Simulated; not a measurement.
# GeCl2 (built on the sites of a database entry of GeI2): from the cell to its phonons

Aim: the vibrations of GeCl2 (built on the sites of a database entry of GeI2), their spectra, and whether the structure is stable.

Method: DFT PBEsol, scalar-relativistic, plane waves, PAW.

The structure was built from a prototype and need not be the compound's stable phase.

### 1. The structure

Symmetry: P-6m2, No. 187, hexagonal system. Conventional cell: a = 3.508 Å, b = 3.508 Å, c = 5.683 Å, α = 90.00°, β = 90.00°, γ = 120.00°. Nearest to Ge lie 6 Cl at 2.47 Å. Nearest to Cl lie 3 Ge at 2.47 Å. Farther neighbours and most contacts between anions are not listed.

### 2. Coarse relaxation

The start is far from rest, so a relaxation with loose tolerances brings it close first.

input.yaml

```yaml
crystal:
  lattice:
    - [3.50829, 0.0, 0.0]
    - [-1.75415, 3.03827, 0.0]
    - [0.0, 0.0, 5.68292]
  atoms:
    - { symbol: Ge, position: [0.0, 0.0, 0.0] }
    - { symbol: Cl, position: [0.3333333333, 0.6666666667, 0.25] }
    - { symbol: Cl, position: [0.3333333333, 0.6666666667, 0.75] }
kpoints:
  mp_grid: { grid: [6, 6, 4] }
hamiltonian:
  xc: pbesol
scf:
  occupations: { method: gaussian, width: 0.1 }
output:
  forces: true
  stress: true
  eigenvalues: true
relax:
  adjacent_minimum: "off"
  f_tol: 0.05
  max_steps: 80
  cell: { stress_tol: 0.5 }
```

The run is started by

```console
dft run input.yaml --threads 4 --pin off --max-ram 7168MiB --backend cpu --events-out ev --progress --plain --runs-dir out
```

Numbers of over 12 decimals in the logs are rounded to 6 here.

Output:

```text
The last accepted step is kept in <dir> (removed where the run ends without a failure and the disk answers)
Engine: dft, aarch64-unknown-linux-gnu
Pseudopotentials: kind: paw
Pseudopotential: Ge, paw, valence charge 14, recommended cutoff 420 eV (normal), Ge.paw
Pseudopotential: Cl, paw, valence charge 7, recommended cutoff 420 eV (normal), Cl.paw
Functional definition: PBEsol
  exchange = pbesol_x
[...]
F+E_penalty+E_count = -6377.02786023 eV   max|allowed force component| = 9.100e-3 eV/Å   (the final SCF, on the basis selected at the relaxed cell)
  cell:  # Å, volume = 85.4558 Å³
    - [3.702989, 3.0469562275123376e-6, 0.0]
    - [-1.851497, 3.206881, 0.0]
    - [0.0, 0.0, 7.196249]
  atoms:
    - { symbol: Ge, position: [0, -2.8783559898885975e-17, 0.0] }
    - { symbol: Cl, position: [0.333333, 0.666667, 0.226435] }
    - { symbol: Cl, position: [0.333333, 0.666667, 0.773565] }
[key lines of the parts left out:]
SCF converged after 7 iterations
Free energy (F): -6377.027860 eV
Fermi energy:    3.364072 eV
P = ⅓ Tr σ = 0.0575 GPa (0.575 kbar)
```

It took 10 s on 4 threads of Arm Neoverse V1, shared host; peak memory 0.4 GiB; 36 s of CPU time.

Step by step:

| step | energy less that of the first step (eV) | largest force component (eV/Å) | pressure (GPa) | volume (Å³) |
| --- | --- | --- | --- | --- |
| 1 | 0.0000 | 1.9162 | 20.02 | 60.58 |
| 2 | -0.6827 | 0.4007 | 9.32 | 65.85 |
| 3 | -0.9382 | 0.1748 | 4.22 | 71.19 |
| 4 | -1.0324 | 0.0740 | 0.87 | 76.28 |
| 5 | -1.0512 | 0.0112 | -0.04 | 79.84 |
| 6* | -1.0729 | 0.0121 | 0.44 | 79.84 |
| 7 | -1.0854 | 0.0024 | 0.17 | 82.70 |
| 8 | -1.0871 | 0.0020 | 0.09 | 83.96 |
| 9 | -1.0878 | 0.0092 | 0.05 | 85.46 |
| 10* | -1.0884 | 0.0091 | 0.06 | 85.46 |

Relaxation steps marked * repeat the geometry before them on a plane-wave basis chosen anew for their cell, so energy and pressure can jump there.

The run keeps the 12 symmetry operations that it works with, so distortions that break them were not tested.

| cell as run | before | after | change |
| --- | --- | --- | --- |
| a (Å) | 3.508 | 3.703 | +5.5 % |
| b (Å) | 3.508 | 3.703 | +5.5 % |
| c (Å) | 5.683 | 7.196 | +26.6 % |
| volume (Å³/atom) | 20.19 | 28.49 | +41.1 % |

The atoms that moved most (Å, as changes of fractional coordinates times the final cell):

| atom | dx | dy | dz | length |
| --- | --- | --- | --- | --- |
| Cl3 | 0.000 | 0.000 | 0.170 | 0.170 |
| Cl2 | 0.000 | 0.000 | -0.170 | 0.170 |

The relaxed structure:

```xyz
3
Lattice="3.7030 0.0000 0.0000 -1.8515 3.2069 0.0000 0.0000 0.0000 7.1962" Properties=species:S:1:pos:R:3 pbc="T T T"
Ge    0.0000    0.0000    0.0000
Cl    0.0000    2.1379    1.6295
Cl    0.0000    2.1379    5.5668
```

A gap read on the k-mesh alone can miss the band edges.

This step gave:

```yaml
pressure: 0.05747 GPa
gap_on_the_k_mesh: 2.609 eV
volume_per_atom: 28.49 Å³
direct_gap_on_mesh: 2.935 eV
```

In this step the volume went from 20.19 to 28.49 Å³/atom.

### 3. Relaxation

The cell and atoms are relaxed, since residual forces and stress would shift the frequencies.

input.yaml

```yaml
crystal:
  lattice:
    - [3.7029892209, 3.047e-06, 0.0]
    - [-1.8514972492, 3.2068812118, 0.0]
    - [0.0, 0.0, 7.1962487452]
  atoms:
    - { symbol: Ge, position: [0.0, 0.0, 0.0] }
    - { symbol: Cl, position: [0.3333333333, 0.6666666667, 0.2264350537] }
    - { symbol: Cl, position: [0.3333333333, 0.6666666667, 0.7735649463] }
kpoints:
  mp_grid: { grid: [6, 6, 4] }
hamiltonian:
  xc: pbesol
scf:
  occupations: { method: gaussian, width: 0.02 }
output:
  forces: true
  stress: true
  eigenvalues: true
relax:
  adjacent_minimum: "off"
  f_tol: 0.005
  max_steps: 80
  cell: { stress_tol: 0.05 }
```

Output:

```text
[...]
Crystal: 3 atoms, lattice volume = 85.456 Å³
Basis set: ecut = 420 eV, 1657 PW (Γ), exchange–correlation on 50×50×100 points (8 copies of the dense FFT grid, shifted against one another)
Bands: 18, of which v1, the nominal top of the filled ones, is band 14 counted from 1 (13 counted from 0)
Symmetry: 12 space group operations
[...]
k-points: 21 of 144 (time reversal used)
[...]
cell:  # Å, volume = 87.2623 Å³
    - [3.703206, 3.0471609927912374e-6, -1.4402368428443156e-18]
    - [-1.851605, 3.207069, 7.201194477406126e-19]
    - [-2.798901631826028e-18, 0, 7.347510]
  atoms:
    - { symbol: Ge, position: [0, -2.878355989888597e-17, -3.220403054068355e-19] }
    - { symbol: Cl, position: [0.333333, 0.666667, 0.222007] }
    - { symbol: Cl, position: [0.333333, 0.666667, 0.777993] }
[key lines of the parts left out:]
SCF converged after 8 iterations
Free energy (F): -6377.028266 eV
Fermi energy:    3.171175 eV
P = ⅓ Tr σ = -0.0057 GPa (-0.057 kbar)
```

The job ended after 6.9 s (4 threads; peak memory 0.4 GiB).

Step by step:

| step | energy less that of the first step (eV) | largest force component (eV/Å) | pressure (GPa) | volume (Å³) |
| --- | --- | --- | --- | --- |
| 1 | 0.0000 | 0.0091 | 0.06 | 85.46 |
| 2 | -0.0001 | 0.0115 | -0.01 | 85.58 |
| 3 | -0.0001 | 0.0097 | -0.02 | 85.83 |
| 4 | -0.0003 | 0.0001 | -0.01 | 86.97 |
| 5 | -0.0003 | 0.0002 | -0.01 | 87.26 |
| 6* | -0.0004 | 0.0002 | -0.01 | 87.26 |

Relaxation steps marked * repeat the geometry before them on a plane-wave basis chosen anew for their cell, so energy and pressure can jump there.

Forces are held to the 12 operations that the run works with; a distortion that breaks them can't arise in this run.

| conventional cell, symmetrised | before | after | change |
| --- | --- | --- | --- |
| a (Å) | 3.703 | 3.703 | +0.0 % |
| b (Å) | 3.703 | 3.703 | +0.0 % |
| c (Å) | 7.196 | 7.348 | +2.1 % |
| volume (Å³/atom) | 28.49 | 29.09 | +2.1 % |

The atoms that moved most (Å, as changes of fractional coordinates times the final cell):

| atom | dx | dy | dz | length |
| --- | --- | --- | --- | --- |
| Cl2 | 0.000 | 0.000 | -0.033 | 0.033 |
| Cl3 | 0.000 | 0.000 | 0.033 | 0.033 |

The relaxed structure:

```
Ge Cl
1.0
     3.70321    0.00000    0.00000
    -1.85161    3.20707    0.00000
     0.00000    0.00000    7.34751
Ge Cl
1 2
Direct
  0.00000 0.00000 0.00000
  0.33333 0.66667 0.22201
  0.33333 0.66667 0.77799
```

Numbers from this step:

- pressure: -0.005688 GPa
- gap on the k-mesh: 2.637 eV
- volume per atom: 29.09 Å³

In this step the volume went from 28.49 to 29.09 Å³/atom.

### 4. Relaxing to small forces for the phonons

Phonons need a cell at rest on their own settings, so the relaxation is repeated with tight tolerances on forces and stress on the k mesh and occupations of the first response run.

input.yaml

```yaml
crystal:
  lattice:
    - [3.7032055075, 3.0472e-06, 0.0]
    - [-1.8516053927, 3.2070685214, 0.0]
    - [0.0, 0.0, 7.3475103334]
  atoms:
    - { symbol: Ge, position: [0.0, 0.0, 0.0] }
    - { symbol: Cl, position: [0.3333333333, 0.6666666667, 0.2220071597] }
    - { symbol: Cl, position: [0.3333333333, 0.6666666667, 0.7779928403] }
kpoints:
  mp_grid: { grid: [6, 6, 4] }
hamiltonian:
  xc: pbesol
scf:
  occupations: { method: fixed }
output:
  forces: true
  stress: true
  eigenvalues: true
  write_density: true
  write_potential: true
  elf: true
  volumetric_format: npy
relax:
  adjacent_minimum: "off"
  f_tol: 0.001
  max_steps: 60
  cell: { stress_tol: 0.01 }
```

Output:

```text
[...]
Crystal: 3 atoms, lattice volume = 87.262 Å³
Basis set: ecut = 420 eV, 1741 PW (Γ), exchange–correlation on 50×50×100 points (8 copies of the dense FFT grid, shifted against one another)
Bands: 18, of which v1, the nominal top of the filled ones, is band 14 counted from 1 (13 counted from 0)
Symmetry: 12 space group operations
[...]
k-points: 21 of 144 (time reversal used)
[...]
--- Relaxed structure (8 steps of the walk, 7 accepted, 1 SCFs on fresh bases) ---
[...]
cell:  # Å, volume = 87.4227 Å³
    - [3.702419, 3.046551470140079e-6, 0.0]
    - [-1.851212, 3.206388, 0.0]
    - [0.0, 0.0, 7.364144]
  atoms:
    - { symbol: Ge, position: [0.0, -2.878355989888598e-17, 0.0] }
    - { symbol: Cl, position: [0.333333, 0.666667, 0.221551] }
    - { symbol: Cl, position: [0.333333, 0.666667, 0.778449] }
[key lines of the parts left out:]
SCF converged after 9 iterations
Free energy (F): -6377.028267 eV
Fermi energy:    1.835491 eV
P = ⅓ Tr σ = -0.0000 GPa (-0.000 kbar)
```

It took 10 s on 4 threads; peak memory 0.4 GiB.

Step by step:

| step | energy less that of the first step (eV) | largest force component (eV/Å) | pressure (GPa) | volume (Å³) |
| --- | --- | --- | --- | --- |
| 1 | 0.0000 | 0.0001 | -0.01 | 87.26 |
| 2 | 0.0000 | 0.0013 | 0.00 | 87.23 |
| 3 | 0.0000 | 0.0028 | 0.02 | 87.23 |
| 4 | 0.0000 | 0.0001 | 0.00 | 87.24 |
| 5 | 0.0000 | 0.0006 | 0.00 | 87.26 |
| 6 | 0.0000 | 0.0014 | 0.01 | 87.32 |
| 7 | 0.0000 | 0.0006 | 0.00 | 87.37 |
| 8 | 0.0000 | 0.0000 | 0.00 | 87.42 |
| 9* | 0.0000 | 0.0000 | 0.00 | 87.42 |

Relaxation steps marked * repeat the geometry before them on a plane-wave basis chosen anew for their cell, so energy and pressure can jump there. Relaxation step 3 was tried and not accepted.

The run keeps the 12 symmetry operations that it works with, so distortions that break them were not tested.

| conventional cell, symmetrised | before | after | change |
| --- | --- | --- | --- |
| a (Å) | 3.703 | 3.702 | -0.0 % |
| b (Å) | 3.703 | 3.702 | -0.0 % |
| c (Å) | 7.348 | 7.364 | +0.2 % |
| volume (Å³/atom) | 29.09 | 29.14 | +0.2 % |

The relaxed structure:

```
Ge Cl
1.0
     3.70242    0.00000    0.00000
    -1.85121    3.20639    0.00000
     0.00000    0.00000    7.36414
Ge Cl
1 2
Cartesian
  0.0000 0.0000 0.0000
  0.0000 2.1376 1.6315
  0.0000 2.1376 5.7326
```

This step gave:

* pressure: -3.46e-5 GPa
* gap on the k-mesh: 2.638 eV
* volume per atom: 29.14 Å³
* direct gap on mesh: 2.934 eV

Electrostatic potential energy in the ac plane at fractional y = 0.667, with atoms of Cl within 0.2 Å of it. With pseudopotentials it is smooth inside the atoms' cores, unlike the true potential.

Ten even steps from '_' (-49 eV) to '@' (9 eV), each cell a mean:
```
%%@@@@@@@@@@@@@@@@%%%%%%%%%%
%%@@@@@@%%%%@@@@@@@@%%%%%%%%
@@@@%%**++++**%%@@@@@@@@@@@@
@@%%**::....::++%%@@@@@@@@@@
@@##==________--##@@@@@@@@@@
@@##==________--##@@@@@@@@@@
@@%%**::....::++%%@@@@@@@@@@
@@@@%%##++++##%%@@@@@@@@@@@@
@@@@@@@@%%%%@@@@@@@@@@@@@@@@
@@@@@@@@@@@@@@@@@@@@@@@@@@@@
@@@@@@@@@@@@@@@@@@@@@@@@@@@@
@@@@@@@@@@@@@@@@@@@@@@@@@@@@
@@@@@@@@@@@@@@@@@@@@@@@@@@@@
@@@@@@@@@@@@@@@@@@@@@@@@@@@@
@@@@@@@@@@@@@@@@@@@@@@@@@@@@
@@@@@@%%####%%%%@@@@@@@@@@@@
@@@@##==::::==##%%@@@@@@@@@@
@@%%==..____..==%%@@@@@@@@@@
@@##==________--##@@@@@@@@@@
@@%%++..____..==%%@@@@@@@@@@
@@%%##++==--++##%%@@@@@@@@@@
@@@@@@%%%%%%%%%%@@@@%%%%%%%%
%%@@@@@@@@@@@@@@@@%%%%%%%%%%
%%@@@@@@@@@@@@@@@@%%%%####%%
```
Columns run along a (3.7 Å; values clipped at the 3rd and 97th percentile), rows up along c (7.4 Å). Atoms in or near the plane, at fractional coordinates: Cl at (0.33, 0.22), Cl at (0.33, 0.78).

ELF in the ac plane at fractional y = 0.667, with atoms of Cl within 0.2 Å of it. It is the smooth field of the valence electrons, not physical close to the nuclei.

Values, 24 rows by 14 columns, each cell a mean:
```
0.25 0.18 0.17 0.21 0.24 0.24 0.21 0.17 0.17 0.24 0.34 0.41 0.40 0.35
0.24 0.30 0.44 0.58 0.63 0.64 0.58 0.46 0.30 0.23 0.27 0.33 0.33 0.28
0.34 0.57 0.75 0.82 0.83 0.83 0.82 0.77 0.59 0.33 0.20 0.19 0.19 0.20
0.50 0.75 0.84 0.82 0.74 0.73 0.82 0.85 0.76 0.50 0.23 0.10 0.10 0.19
0.64 0.82 0.85 0.71 0.44 0.42 0.71 0.84 0.83 0.63 0.29 0.07 0.07 0.24
0.67 0.83 0.86 0.74 0.51 0.48 0.73 0.85 0.83 0.67 0.32 0.06 0.06 0.26
0.64 0.81 0.87 0.86 0.81 0.81 0.86 0.87 0.82 0.64 0.29 0.04 0.04 0.23
0.54 0.74 0.84 0.88 0.89 0.89 0.88 0.85 0.75 0.53 0.21 0.03 0.03 0.16
0.38 0.60 0.74 0.82 0.84 0.84 0.82 0.75 0.61 0.38 0.13 0.02 0.02 0.09
0.17 0.32 0.46 0.57 0.61 0.62 0.57 0.48 0.33 0.17 0.05 0.01 0.01 0.03
0.03 0.07 0.12 0.16 0.19 0.19 0.16 0.12 0.07 0.03 0.01 0.00 0.00 0.01
0.00 0.01 0.01 0.01 0.01 0.01 0.01 0.01 0.01 0.00 0.00 0.00 0.00 0.00
0.01 0.02 0.04 0.05 0.06 0.06 0.05 0.04 0.02 0.01 0.00 0.00 0.00 0.00
0.11 0.23 0.35 0.45 0.50 0.50 0.45 0.37 0.24 0.11 0.03 0.01 0.01 0.02
0.30 0.51 0.66 0.75 0.78 0.79 0.75 0.68 0.52 0.30 0.09 0.01 0.01 0.07
0.49 0.71 0.82 0.87 0.89 0.89 0.87 0.83 0.72 0.49 0.19 0.02 0.02 0.14
0.61 0.79 0.87 0.88 0.86 0.86 0.88 0.87 0.80 0.61 0.27 0.04 0.04 0.21
0.67 0.83 0.86 0.78 0.62 0.61 0.78 0.86 0.83 0.67 0.32 0.05 0.05 0.25
0.66 0.83 0.85 0.70 0.41 0.38 0.69 0.84 0.83 0.65 0.31 0.07 0.07 0.25
0.56 0.79 0.85 0.78 0.64 0.63 0.78 0.85 0.80 0.56 0.25 0.08 0.08 0.21
0.39 0.64 0.79 0.83 0.82 0.82 0.83 0.81 0.66 0.38 0.20 0.15 0.16 0.19
0.26 0.39 0.59 0.72 0.76 0.76 0.72 0.61 0.40 0.25 0.24 0.28 0.28 0.25
0.24 0.20 0.23 0.31 0.35 0.36 0.31 0.24 0.19 0.24 0.32 0.39 0.39 0.33
0.26 0.16 0.10 0.09 0.09 0.09 0.09 0.10 0.15 0.26 0.37 0.42 0.42 0.37
```
Columns run along a (3.7 Å), rows up along c (7.4 Å). Atoms in or near the plane, at fractional coordinates: Cl at (0.33, 0.22), Cl at (0.33, 0.78).

Valence density in the ac plane at fractional y = 0.667, with atoms of Cl within 0.2 Å of it. It is the smooth field of the valence electrons, not physical close to the nuclei.

Ten even steps from '0' (0.0 e/Å³) to '9' (1.7 e/Å³), each cell a mean:
```
00001100001111
01122221100110
11356653210000
13699996310000
13894498410000
13794498410000
12599996210000
01256653100000
00112211000000
00000000000000
00000000000000
00000000000000
00000000000000
00000000000000
00011110000000
01234432100000
02489985200000
13796698310000
14893288410000
13798897310000
12468864210000
11233332110000
00011110001111
00000000001111
```
Columns run along a (3.7 Å), rows up along c (7.4 Å). Atoms in or near the plane, at fractional coordinates: Cl at (0.33, 0.22), Cl at (0.33, 0.78).

The largest force component left is 0.0067 meV/Å and the pressure is 0.000 GPa, within the tolerances set. The cell now holds 29.14 Å³/atom.

(Continued in part 2 of 3.)

[Logs are printed without paths, hosts, clocks, repeated set-up lines and the standing remarks that a program may print on its own settings, such as how far it seeks lower states.]

[Hosts, paths, dates, database ids (printed as entryN), source tags and the programs' standing remarks are cut or masked in the printed files.]
